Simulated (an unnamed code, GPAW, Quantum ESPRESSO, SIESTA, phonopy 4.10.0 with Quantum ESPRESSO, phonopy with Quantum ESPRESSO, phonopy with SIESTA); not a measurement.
**YInS3 (Pm-3m): modes at Γ in several programs**

Is this structure of YInS3 (Pm-3m) stable at the zone centre, and do the programs agree?

Program: Quantum ESPRESSO 7.5. Level of theory: DFT LDA, plane waves, GBRV ultrasoft pseudopotentials (first level). Results are calculated unless marked as measured.

The structure was built from a prototype and need not be the compound's stable phase.

**1. Set-up**

The structure is cubic, space group Pm-3m (No. 221). Conventional cell: a = 5.174 Å, b = 5.174 Å, c = 5.174 Å, α = 90.00°, β = 90.00°, γ = 90.00°. Nearest to Y lie 12 S at 3.66 Å. Nearest to In lie 6 S at 2.59 Å. Nearest to S lie 2 In at 2.59 Å and 4 Y at 3.66 Å. Farther neighbours and most contacts between anions are not listed.

**2. A first look**

A cheap run with smearing and empty bands tells whether the crystal has a gap, which sets the smearing width and the k meshes later on.

This step: DFT LDA, scalar-relativistic, plane waves, PAW; PAW set soft_1 (unnamed code).

Input file input.yaml:

```yaml
crystal:
  lattice:
    - [5.1744, 0.0, 0.0]
    - [0.0, 5.1744, 0.0]
    - [0.0, 0.0, 5.1744]
  atoms:
    - { symbol: "Y", position: [0.0, 0.0, 0.0] }
    - { symbol: In, position: [0.5, 0.5, 0.5] }
    - { symbol: S, position: [0.5, 0.5, 0.0] }
    - { symbol: S, position: [0.5, 0.0, 0.5] }
    - { symbol: S, position: [0.0, 0.5, 0.5] }
kpoints:
  mp_grid: { grid: [4, 4, 4] }
hamiltonian:
  xc: lda
  pseudopotentials: { kind: paw, paw: { folder: soft_1 }, xc_functional: pbe }
scf:
  occupations: { method: gaussian, width: 0.1 }
output:
  forces: true
  stress: true
  eigenvalues: true
```

On the command line:

```sh
dft run input.yaml --threads 4 --pin off --max-ram 9216MiB --backend cpu --events-out ev --progress --plain --runs-dir out
```

Numbers of over 12 decimals in the logs are rounded to 6 here.

Output:

```text
Engine: dft, aarch64-unknown-linux-gnu
Pseudopotentials: kind: paw
Pseudopotential: Y, paw, valence charge 11, recommended cutoff 420 eV (normal), soft_1/Y.paw
Pseudopotential: In, paw, valence charge 13, recommended cutoff 420 eV (normal), soft_1/In.paw
Pseudopotential: S, paw, valence charge 6, recommended cutoff 420 eV (normal), soft_1/S.paw
Functional definition: SPW92
  exchange = slater_x
  correlation = pw_c
Crystal: 5 atoms, lattice volume = 138.542 Å³
Basis set: ecut = 420 eV, 2721 PW (Γ)
Bands: 26, of which v1, the nominal top of the filled ones, is band 21 counted from 1 (20 counted from 0)
Symmetry: 48 space group operations
Space group: Pm-3m (ITA 221), of the structure as read, at distance tolerance 5.2e-5 Å
k-points: 10 of 64
Non-local potential: Y, projectors of the file, l = 0: 3, l = 1: 2, l = 2: 2, l = 3: 1
Non-local potential: In, projectors of the file, l = 0: 2, l = 1: 2, l = 2: 2, l = 3: 1
[...]
--- Forces (eV/Å), atoms counted from 1 ---
  atom   1  Y     -0.00000000     0.00000000    -0.00000000
  atom   2  In     0.00000000    -0.00000000    -0.00000000
  atom   3  S     -0.00000000     0.00000000    -0.00000000
  atom   4  S     -0.00000000     0.00000000     0.00000000
  atom   5  S      0.00000000     0.00000000     0.00000000
  max |Σ_I F_I| component: 5.13e-30 eV/Å
--- Stress (GPa, compression-positive) ---
      -10.710444       0.000000       0.000000
        0.000000     -10.710444       0.000000
        0.000000       0.000000     -10.710444
  P = ⅓ Tr σ = -10.7104 GPa (-107.104 kbar)
--- Band table (eV; the first three rows and the last of 10) ---
  k-point 0: bands = [... 17 lower, 4.7010, 4.7010, 4.9119, 4.9119, 4.9119, 6.4025, 6.4329, 6.4329, ... 1 higher]
  k-point 1: bands = [... 17 lower, 4.4045, 4.4045, 4.7410, 4.7410, 5.8403, 6.7177, 6.8123, 7.1146, ... 1 higher]
  k-point 2: bands = [... 17 lower, 4.1496, 4.1496, 4.5827, 4.5827, 6.8499, 6.9735, 7.6382, 7.8734, ... 1 higher]
  k-point 9: bands = [... 17 lower, 5.3414, 5.7232, 5.7232, 5.7232, 6.6087, 6.8726, 6.8726, 6.8726, ... 1 higher]
[key lines of the parts left out:]
SCF converged after 8 iterations
Free energy (F): -11813.309975 eV
Fermi energy:    5.735843 eV
```

The job ended after 1.2 s (4 threads of Arm Neoverse V2, shared host; peak memory 0.38 GiB).

Numbers from this step:

* pressure: -10.71 GPa
* volume per atom: 27.71 Å³
* gap on the k-mesh: 0 eV

No gap opens on this mesh, so smearing is kept; the start stands at -11 GPa.

**3. The level's own cell, Quantum ESPRESSO LDA**

A level has its own equilibrium cell, which is sought here; levels that aren't relaxed below take the first one's cell. Plane waves with GBRV ultrasoft potentials: the basis doesn't move with the atoms and converges with the cutoff.

This step: DFT LDA, plane waves, GBRV ultrasoft pseudopotentials (Quantum ESPRESSO 7.5).

Input file relax.py:

```python
import os
import numpy as np
from ase.io import read, write
from ase.calculators.espresso import Espresso, EspressoProfile
from ase.constraints import FixSymmetry
from ase.optimize import BFGS
from ase.filters import FrechetCellFilter

def calculator(label):
    return Espresso(profile=EspressoProfile(command='mpirun -n 4 pw.x -nk 4', pseudo_dir=os.path.abspath('pseudo')), directory=label,
                    pseudopotentials={'Y': 'Y.upf', 'In': 'In.upf', 'S': 'S.upf'}, kpts=(8, 8, 8),
                    input_data=dict(ecutwfc=54.0, ecutrho=324.0, occupations='smearing', smearing='fd', degauss=0.00735, conv_thr=1e-10,
                                    mixing_beta=0.7, electron_maxstep=200, tprnfor=True, tstress=True))

atoms = read('POSCAR')
atoms.set_constraint(FixSymmetry(atoms, symprec=1e-3))
atoms.calc = calculator('relax')
opt = BFGS(FrechetCellFilter(atoms), trajectory='relax.traj')
if not opt.run(fmax=0.002, steps=80):
    raise RuntimeError('relaxation not converged')
print('cell', atoms.cell.cellpar().round(4), 'volume per atom', round(atoms.get_volume() / len(atoms), 4))
```

Input file POSCAR:

```
Y  In S 
 1.0000000000000000
     5.1744000000000003    0.0000000000000000    0.0000000000000000
     0.0000000000000000    5.1744000000000003    0.0000000000000000
     0.0000000000000000    0.0000000000000000    5.1744000000000003
 Y   In  S  
   1   1   3
Direct
  0.0000000000000000  0.0000000000000000  0.0000000000000000
  0.5000000000000000  0.5000000000000000  0.5000000000000000
  0.5000000000000000  0.5000000000000000  0.0000000000000000
  0.5000000000000000  0.0000000000000000  0.5000000000000000
  0.0000000000000000  0.5000000000000000  0.5000000000000000
```

On the command line:

```sh
python relax.py
```

Output:

```text
[clock times left out]
Step          Energy          fmax
BFGS:    0    -4059.249006        1.850854
BFGS:    1    -4059.391224        1.742571
BFGS:    2    -4060.150345        0.739903
BFGS:    3    -4060.269079        0.229507
BFGS:    4    -4060.280418        0.019180
BFGS:    5    -4060.280474        0.000456
cell [ 4.8325  4.8325  4.8325 90.     90.     90.    ] volume per atom 22.5709
```

Step by step:

```
step  energy less that of the first step (eV)  volume (Å³)
   1                                   0.0000       138.54
   2                                  -0.1422       136.36
   3                                  -0.9013       120.94
   4                                  -1.0201       110.69
   5                                  -1.0314       113.04
   6                                  -1.0315       112.85
```

```
conventional cell, symmetrised  before  after   change
                         a (Å)   5.174  4.833   -6.6 %
                         b (Å)   5.174  4.833   -6.6 %
                         c (Å)   5.174  4.833   -6.6 %
              volume (Å³/atom)   27.71  22.57  -18.5 %
```

Final coordinates:

```
CELL_PARAMETERS angstrom
4.83252 0.00000 0.00000
0.00000 4.83252 0.00000
0.00000 0.00000 4.83252
ATOMIC_POSITIONS crystal
Y 0.00000 0.00000 0.00000
In 0.50000 0.50000 0.50000
S 0.50000 0.50000 0.00000
S 0.50000 0.00000 0.50000
S 0.00000 0.50000 0.50000
```

Numbers from this step:

| Property | Result |
| --- | --- |
| volume per atom | 22.57 Å³ |

The cutoff is raised for this step, since the stress converges more slowly than the forces and a low one would shrink the cell.

**4. Displaced cells, Quantum ESPRESSO LDA (own cell)**

At the zone centre all cells move alike, so single atoms of the unit cell are moved, by 0.02 Å along the few directions that symmetry leaves unlike.

Input file forces.py:

```python
import os
import numpy as np
from ase.io import read, write
from ase.calculators.espresso import Espresso, EspressoProfile
from glob import glob

def calculator(label):
    return Espresso(profile=EspressoProfile(command='mpirun -n 4 pw.x -nk 4', pseudo_dir=os.path.abspath('pseudo')), directory=label,
                    pseudopotentials={'Y': 'Y.upf', 'In': 'In.upf', 'S': 'S.upf'}, kpts=(8, 8, 8),
                    input_data=dict(ecutwfc=40.0, ecutrho=240.0, occupations='smearing', smearing='fd', degauss=0.00735, conv_thr=1e-10,
                                    mixing_beta=0.7, electron_maxstep=200, tprnfor=True, tstress=False))

forces = []
for name in sorted(glob('POSCAR-*')):
    atoms = read(name, format='vasp')
    atoms.calc = calculator(name.replace('POSCAR', 'disp'))
    forces.append(atoms.get_forces())
    print(name, 'energy', round(atoms.get_potential_energy(), 6), 'eV  largest force', round(float(abs(forces[-1]).max()), 5), 'eV/A', flush=True)
np.save('forces.npy', np.array(forces))
```

Input file POSCAR:

```
Y  In S 
 1.0000000000000000
     4.8325154000000019    0.0000000000000000    0.0000000000000000
     0.0000000000000000    4.8325154000000019    0.0000000000000000
     0.0000000000000000    0.0000000000000000    4.8325154000000019
 Y   In  S  
   1   1   3
Direct
  0.0000000000000000  0.0000000000000000  0.0000000000000000
  0.5000000000000000  0.5000000000000000  0.5000000000000000
  0.5000000000000000  0.5000000000000000  0.0000000000000000
  0.5000000000000000  0.0000000000000000  0.5000000000000000
  0.0000000000000000  0.5000000000000000  0.5000000000000000
```

Input file displace.py:

```python
import phonopy
from phonopy.interface.calculator import read_crystal_structure, write_supercells_with_displacements

cell, info = read_crystal_structure('POSCAR', interface_mode='vasp')
ph = phonopy.Phonopy(cell, supercell_matrix=[1, 1, 1], primitive_matrix='P')
ph.generate_displacements(distance=0.02)
write_supercells_with_displacements('vasp', ph.supercell, ph.supercells_with_displacements)
ph.save('phonopy_disp.yaml')
print(len(ph.supercells_with_displacements), 'displaced supercells of', len(ph.supercell), 'atoms')
```

On the command line:

```sh
python displace.py
python forces.py
```

Output:

```text
POSCAR-001 energy -4060.224895 eV  largest force 0.08244 eV/A
POSCAR-002 energy -4060.221758 eV  largest force 0.28986 eV/A
POSCAR-003 energy -4060.222559 eV  largest force 0.26412 eV/A
```

Hardware: 4 MPI ranks.

The largest force components lie between 0.082 and 0.29 eV/Å. The forces are taken at 40 Ry, well under the cutoff of the relaxation, so they carry a larger basis error.

**5. Force constants by phonopy, Quantum ESPRESSO LDA (own cell)**

Forces over shifts give the constants, symmetry fills in the rest, and the drift of the forces is removed so that the acoustic modes vanish at Γ.

Input file phonons.py:

```python
import numpy as np
import phonopy

ph = phonopy.load('phonopy_disp.yaml', produce_fc=False, is_nac=False)
f = np.load('forces.npy')
ph.forces = f - f.mean(axis=1, keepdims=True)
ph.produce_force_constants()
ph.symmetrize_force_constants()
ph.run_qpoints([[0, 0, 0]])
print('THz', np.round(ph.qpoints.frequencies[0], 3))
ph.set_irreps([0, 0, 0], degeneracy_tolerance=0.05)
ph.show_irreps()
```

On the command line:

```sh
python phonons.py
```

Output:

```text
THz [-5.543 -5.543 -5.543 -5.464 -5.464 -5.464 -0.     0.     0.     1.452
  1.452  1.452 13.016 13.016 13.016]

-------------------------------
  Irreducible representations
-------------------------------
q-point: [0. 0. 0.]
Point group: m-3m
Point group at q-point: m-3m

Original rotation matrices:

     1         2         3         4         5         6
 --------  --------  --------  --------  --------  --------
  1  0  0  -1  0  0   0 -1  0   0  1  0  -1  0  0   1  0  0
  0  1  0   0 -1  0   1  0  0  -1  0  0   0 -1  0   0  1  0
  0  0  1   0  0 -1   0  0  1   0  0 -1   0  0  1   0  0 -1

     7         8         9        10        11        12
 --------  --------  --------  --------  --------  --------
  0  1  0   0 -1  0   1  0  0  -1  0  0   0 -1  0   0  1  0
 -1  0  0   1  0  0   0 -1  0   0  1  0  -1  0  0   1  0  0
  0  0  1   0  0 -1   0  0 -1   0  0  1   0  0 -1   0  0  1

    13        14        15        16        17        18
 --------  --------  --------  --------  --------  --------
 -1  0  0   1  0  0   0  1  0   0 -1  0   0  0  1   0  0 -1
  0  1  0   0 -1  0   1  0  0  -1  0  0   1  0  0  -1  0  0
  0  0 -1   0  0  1   0  0 -1   0  0  1   0  1  0   0 -1  0

    19        20        21        22        23        24
 --------  --------  --------  --------  --------  --------
  0  0  1   0  0 -1   0  0  1   0  0 -1   0  0  1   0  0 -1
  0 -1  0   0  1  0  -1  0  0   1  0  0   0  1  0   0 -1  0
  1  0  0  -1  0  0   0 -1  0   0  1  0  -1  0  0   1  0  0

    25        26        27        28        29        30
 --------  --------  --------  --------  --------  --------
  0  0 -1   0  0  1   0  0 -1   0  0  1   0  0 -1   0  0  1
  1  0  0  -1  0  0   0 -1  0   0  1  0  -1  0  0   1  0  0
  0 -1  0   0  1  0  -1  0  0   1  0  0   0  1  0   0 -1  0

    31        32        33        34        35        36
 --------  --------  --------  --------  --------  --------
  0  0 -1   0  0  1   0  1  0   0 -1  0   1  0  0  -1  0  0
[...]
37        38        39        40        41        42
 --------  --------  --------  --------  --------  --------
[...]
43        44        45        46        47        48
 --------  --------  --------  --------  --------  --------
[...]
Transformation matrix:

 1.000  0.000  0.000
 0.000  1.000  0.000
 0.000  0.000  1.000

Rotation matrices after transformation matrix:

     E         i        C4        S4       C4^2       sgh
 --------  --------  --------  --------  --------  --------
[...]
C4        S4       C4^2       sgh       C2        sgd
 --------  --------  --------  --------  --------  --------
[...]
C4^2       sgh       C2        sgd       C3        S6
 --------  --------  --------  --------  --------  --------
[...]
C2        sgd       C3        S6        C4        S4
 --------  --------  --------  --------  --------  --------
[...]
C3        S6        C2        sgd       C3        S6
 --------  --------  --------  --------  --------  --------
[...]
C4        S4        C3        S6        C4        S4
 --------  --------  --------  --------  --------  --------
[...]
0  1  0   0 -1  0   0  0  1   0  0 -1   0  0  1   0  0 -1
  1  0  0  -1  0  0   1  0  0  -1  0  0   0 -1  0   0  1  0

    C3        S6        C2        sgd       C3        S6
 --------  --------  --------  --------  --------  --------
  0 -1  0   0  1  0  -1  0  0   1  0  0   0 -1  0   0  1  0
  0  0  1   0  0 -1   0  0  1   0  0 -1   0  0 -1   0  0  1
 -1  0  0   1  0  0   0  1  0   0 -1  0   1  0  0  -1  0  0

    C2        sgd       C3        S6        C4        S4
 --------  --------  --------  --------  --------  --------
 -1  0  0   1  0  0   0  1  0   0 -1  0   1  0  0  -1  0  0
  0  0 -1   0  0  1   0  0 -1   0  0  1   0  0 -1   0  0  1
  0 -1  0   0  1  0  -1  0  0   1  0  0   0  1  0   0 -1  0

Character table:

  1 (  -5.543): T1u
    ( 3,   0.0) ( 3, 180.0) ( 1,   0.0) ( 1, 180.0) ( 1, 180.0) ( 1,   0.0)
    ( 1,   0.0) ( 1, 180.0) ( 1, 180.0) ( 1,   0.0) ( 1, 180.0) ( 1,   0.0)
    ( 1, 180.0) ( 1,   0.0) ( 1, 180.0) ( 1,   0.0) ( 0,   0.0) ( 0,   0.0)
    ( 1, 180.0) ( 1,   0.0) ( 0,   0.0) ( 0,   0.0) ( 1,   0.0) ( 1, 180.0)
    ( 0,   0.0) ( 0,   0.0) ( 1, 180.0) ( 1,   0.0) ( 0,   0.0) ( 0,   0.0)
    ( 1,   0.0) ( 1, 180.0) ( 0,   0.0) ( 0,   0.0) ( 1,   0.0) ( 1, 180.0)
    ( 0,   0.0) ( 0,   0.0) ( 1, 180.0) ( 1,   0.0) ( 0,   0.0) ( 0,   0.0)
    ( 1, 180.0) ( 1,   0.0) ( 0,   0.0) ( 0,   0.0) ( 1,   0.0) ( 1, 180.0)

  4 (  -5.464): T2u
    ( 3,   0.0) ( 3, 180.0) ( 1, 180.0) ( 1,   0.0) ( 1, 180.0) ( 1,   0.0)
    ( 1, 180.0) ( 1,   0.0) ( 1, 180.0) ( 1,   0.0) ( 1,   0.0) ( 1, 180.0)
    ( 1, 180.0) ( 1,   0.0) ( 1,   0.0) ( 1, 180.0) ( 0,   0.0) ( 0,   0.0)
    ( 1,   0.0) ( 1, 180.0) ( 0,   0.0) ( 0,   0.0) ( 1, 180.0) ( 1,   0.0)
    ( 0,   0.0) ( 0,   0.0) ( 1,   0.0) ( 1, 180.0) ( 0,   0.0) ( 0,   0.0)
    ( 1, 180.0) ( 1,   0.0) ( 0,   0.0) ( 0,   0.0) ( 1, 180.0) ( 1,   0.0)
    ( 0,   0.0) ( 0,   0.0) ( 1,   0.0) ( 1, 180.0) ( 0,   0.0) ( 0,   0.0)
    ( 1,   0.0) ( 1, 180.0) ( 0,   0.0) ( 0,   0.0) ( 1, 180.0) ( 1,   0.0)

  7 (  -0.000): T1u
[...]
10 (   1.452): T1u
[...]
13 (  13.016): T1u
    ( 3,   0.0) ( 3, 180.0) ( 1,   0.0) ( 1, 180.0) ( 1, 180.0) ( 1,   0.0)
    ( 1,   0.0) ( 1, 180.0) ( 1, 180.0) ( 1,   0.0) ( 1, 180.0) ( 1,   0.0)
    ( 1, 180.0) ( 1,   0.0) ( 1, 180.0) ( 1,   0.0) ( 0,   0.0) ( 0,   0.0)
    ( 1, 180.0) ( 1,   0.0) ( 0,   0.0) ( 0,   0.0) ( 1,   0.0) ( 1, 180.0)
    ( 0,   0.0) ( 0,   0.0) ( 1, 180.0) ( 1,   0.0) ( 0,   0.0) ( 0,   0.0)
    ( 1,   0.0) ( 1, 180.0) ( 0,   0.0) ( 0,   0.0) ( 1,   0.0) ( 1, 180.0)
    ( 0,   0.0) ( 0,   0.0) ( 1, 180.0) ( 1,   0.0) ( 0,   0.0) ( 0,   0.0)
    ( 1, 180.0) ( 1,   0.0) ( 0,   0.0) ( 0,   0.0) ( 1,   0.0) ( 1, 180.0)
```

Worked out from the results:

| Quantity | Value |
| --- | --- |
| highest optical zone-centre mode (no LO-TO term) | 434.2 cm⁻¹ |
| lowest optical zone-centre mode | -184.9 cm⁻¹ |

No LO-TO term; unit eigenvectors of the mass-weighted matrix. The modes at Γ (shares of kinetic energy by element, %) (negative means imaginary):

```
mode  frequency (cm⁻¹)  symmetry  Y %  In %  S %
   1            -184.9       T1u   39     0   60
   2            -184.9       T1u   39     0   60
   3            -184.9       T1u   39     0   60
   4            -182.3       T2u    0     0  100
   5            -182.3       T2u    0     0  100
   6            -182.3       T2u    0     0  100
   7               0.0       T1u   30    38   32
   8               0.0       T1u   30    38   32
   9               0.0       T1u   30    38   32
  10              48.4       T1u   31    47   22
  11              48.4       T1u   31    47   22
  12              48.4       T1u   31    47   22
  13             434.2       T1u    0    14   86
  14             434.2       T1u    0    14   86
  15             434.2       T1u    0    14   86
```

Displacements in mode 1 (-184.9 cm⁻¹), the largest set to 1:
```
Y1   0.00  0.69 -0.37
In2  0.00  0.06 -0.03
S3   0.00 -1.00  0.07
S4   0.00 -0.13  0.53
S5   0.00 -1.00  0.53
```

Displacements in mode 12 (48.4 cm⁻¹), the largest set to 1:
```
Y1   0.12  0.06 -0.93
In2 -0.13 -0.07  1.00
S3   0.10  0.05  0.60
S4   0.10 -0.04 -0.81
S5  -0.08  0.05 -0.81
```

The lowest optical mode at Γ is imaginary, 185i cm⁻¹.

**6. Forces on displaced atoms, GPAW LDA szp(dzp)**

Atomic orbitals (szp(dzp)) on a grid make a smaller and less complete basis than plane waves.

This step: DFT LDA, scalar-relativistic, numerical atomic orbitals (szp(dzp)), GPAW PAW setups (GPAW 26.7.0).

Input file forces.py:

```python
import os
import numpy as np
from ase.io import read, write
from gpaw import GPAW, FermiDirac
from glob import glob
from ase.parallel import parprint, world

def calculator(label):
    return GPAW(mode='lcao', basis='szp(dzp)', h=0.14, xc='LDA', kpts={'size': (8, 8, 8), 'gamma': True},
                occupations=FermiDirac(0.1), convergence={'density': 1e-7}, maxiter=200, txt=label + '.txt')

forces = []
for name in sorted(glob('POSCAR-*')):
    atoms = read(name, format='vasp')
    atoms.calc = calculator(name.replace('POSCAR', 'disp'))
    forces.append(atoms.get_forces())
    parprint(name, 'energy', round(atoms.get_potential_energy(), 6), 'eV  largest force', round(float(abs(forces[-1]).max()), 5), 'eV/A', flush=True)
if world.rank == 0:
    np.save('forces.npy', np.array(forces))
```

POSCAR is that of step 4.

displace.py is that of step 4.

On the command line:

```sh
python displace.py
mpirun -n 4 gpaw python forces.py
```

Output:

```text
POSCAR-001 energy -23.987579 eV  largest force 0.08398 eV/A
POSCAR-002 energy -23.984333 eV  largest force 0.31046 eV/A
```

The run was cut off at its time limit.

The time allotted to this level ran out, so this level gives no phonons.

(Part 1 of 2 ends here.)

[Host names and launcher messages were left out of these logs when they were recorded.]

[Logs are printed without paths, hosts, clocks, repeated set-up lines and the standing remarks that a program may print on its own settings, such as how far it seeks lower states.]

[Hosts, paths, dates, database ids (printed as entryN), source tags and the programs' standing remarks are cut or masked in the printed files.]
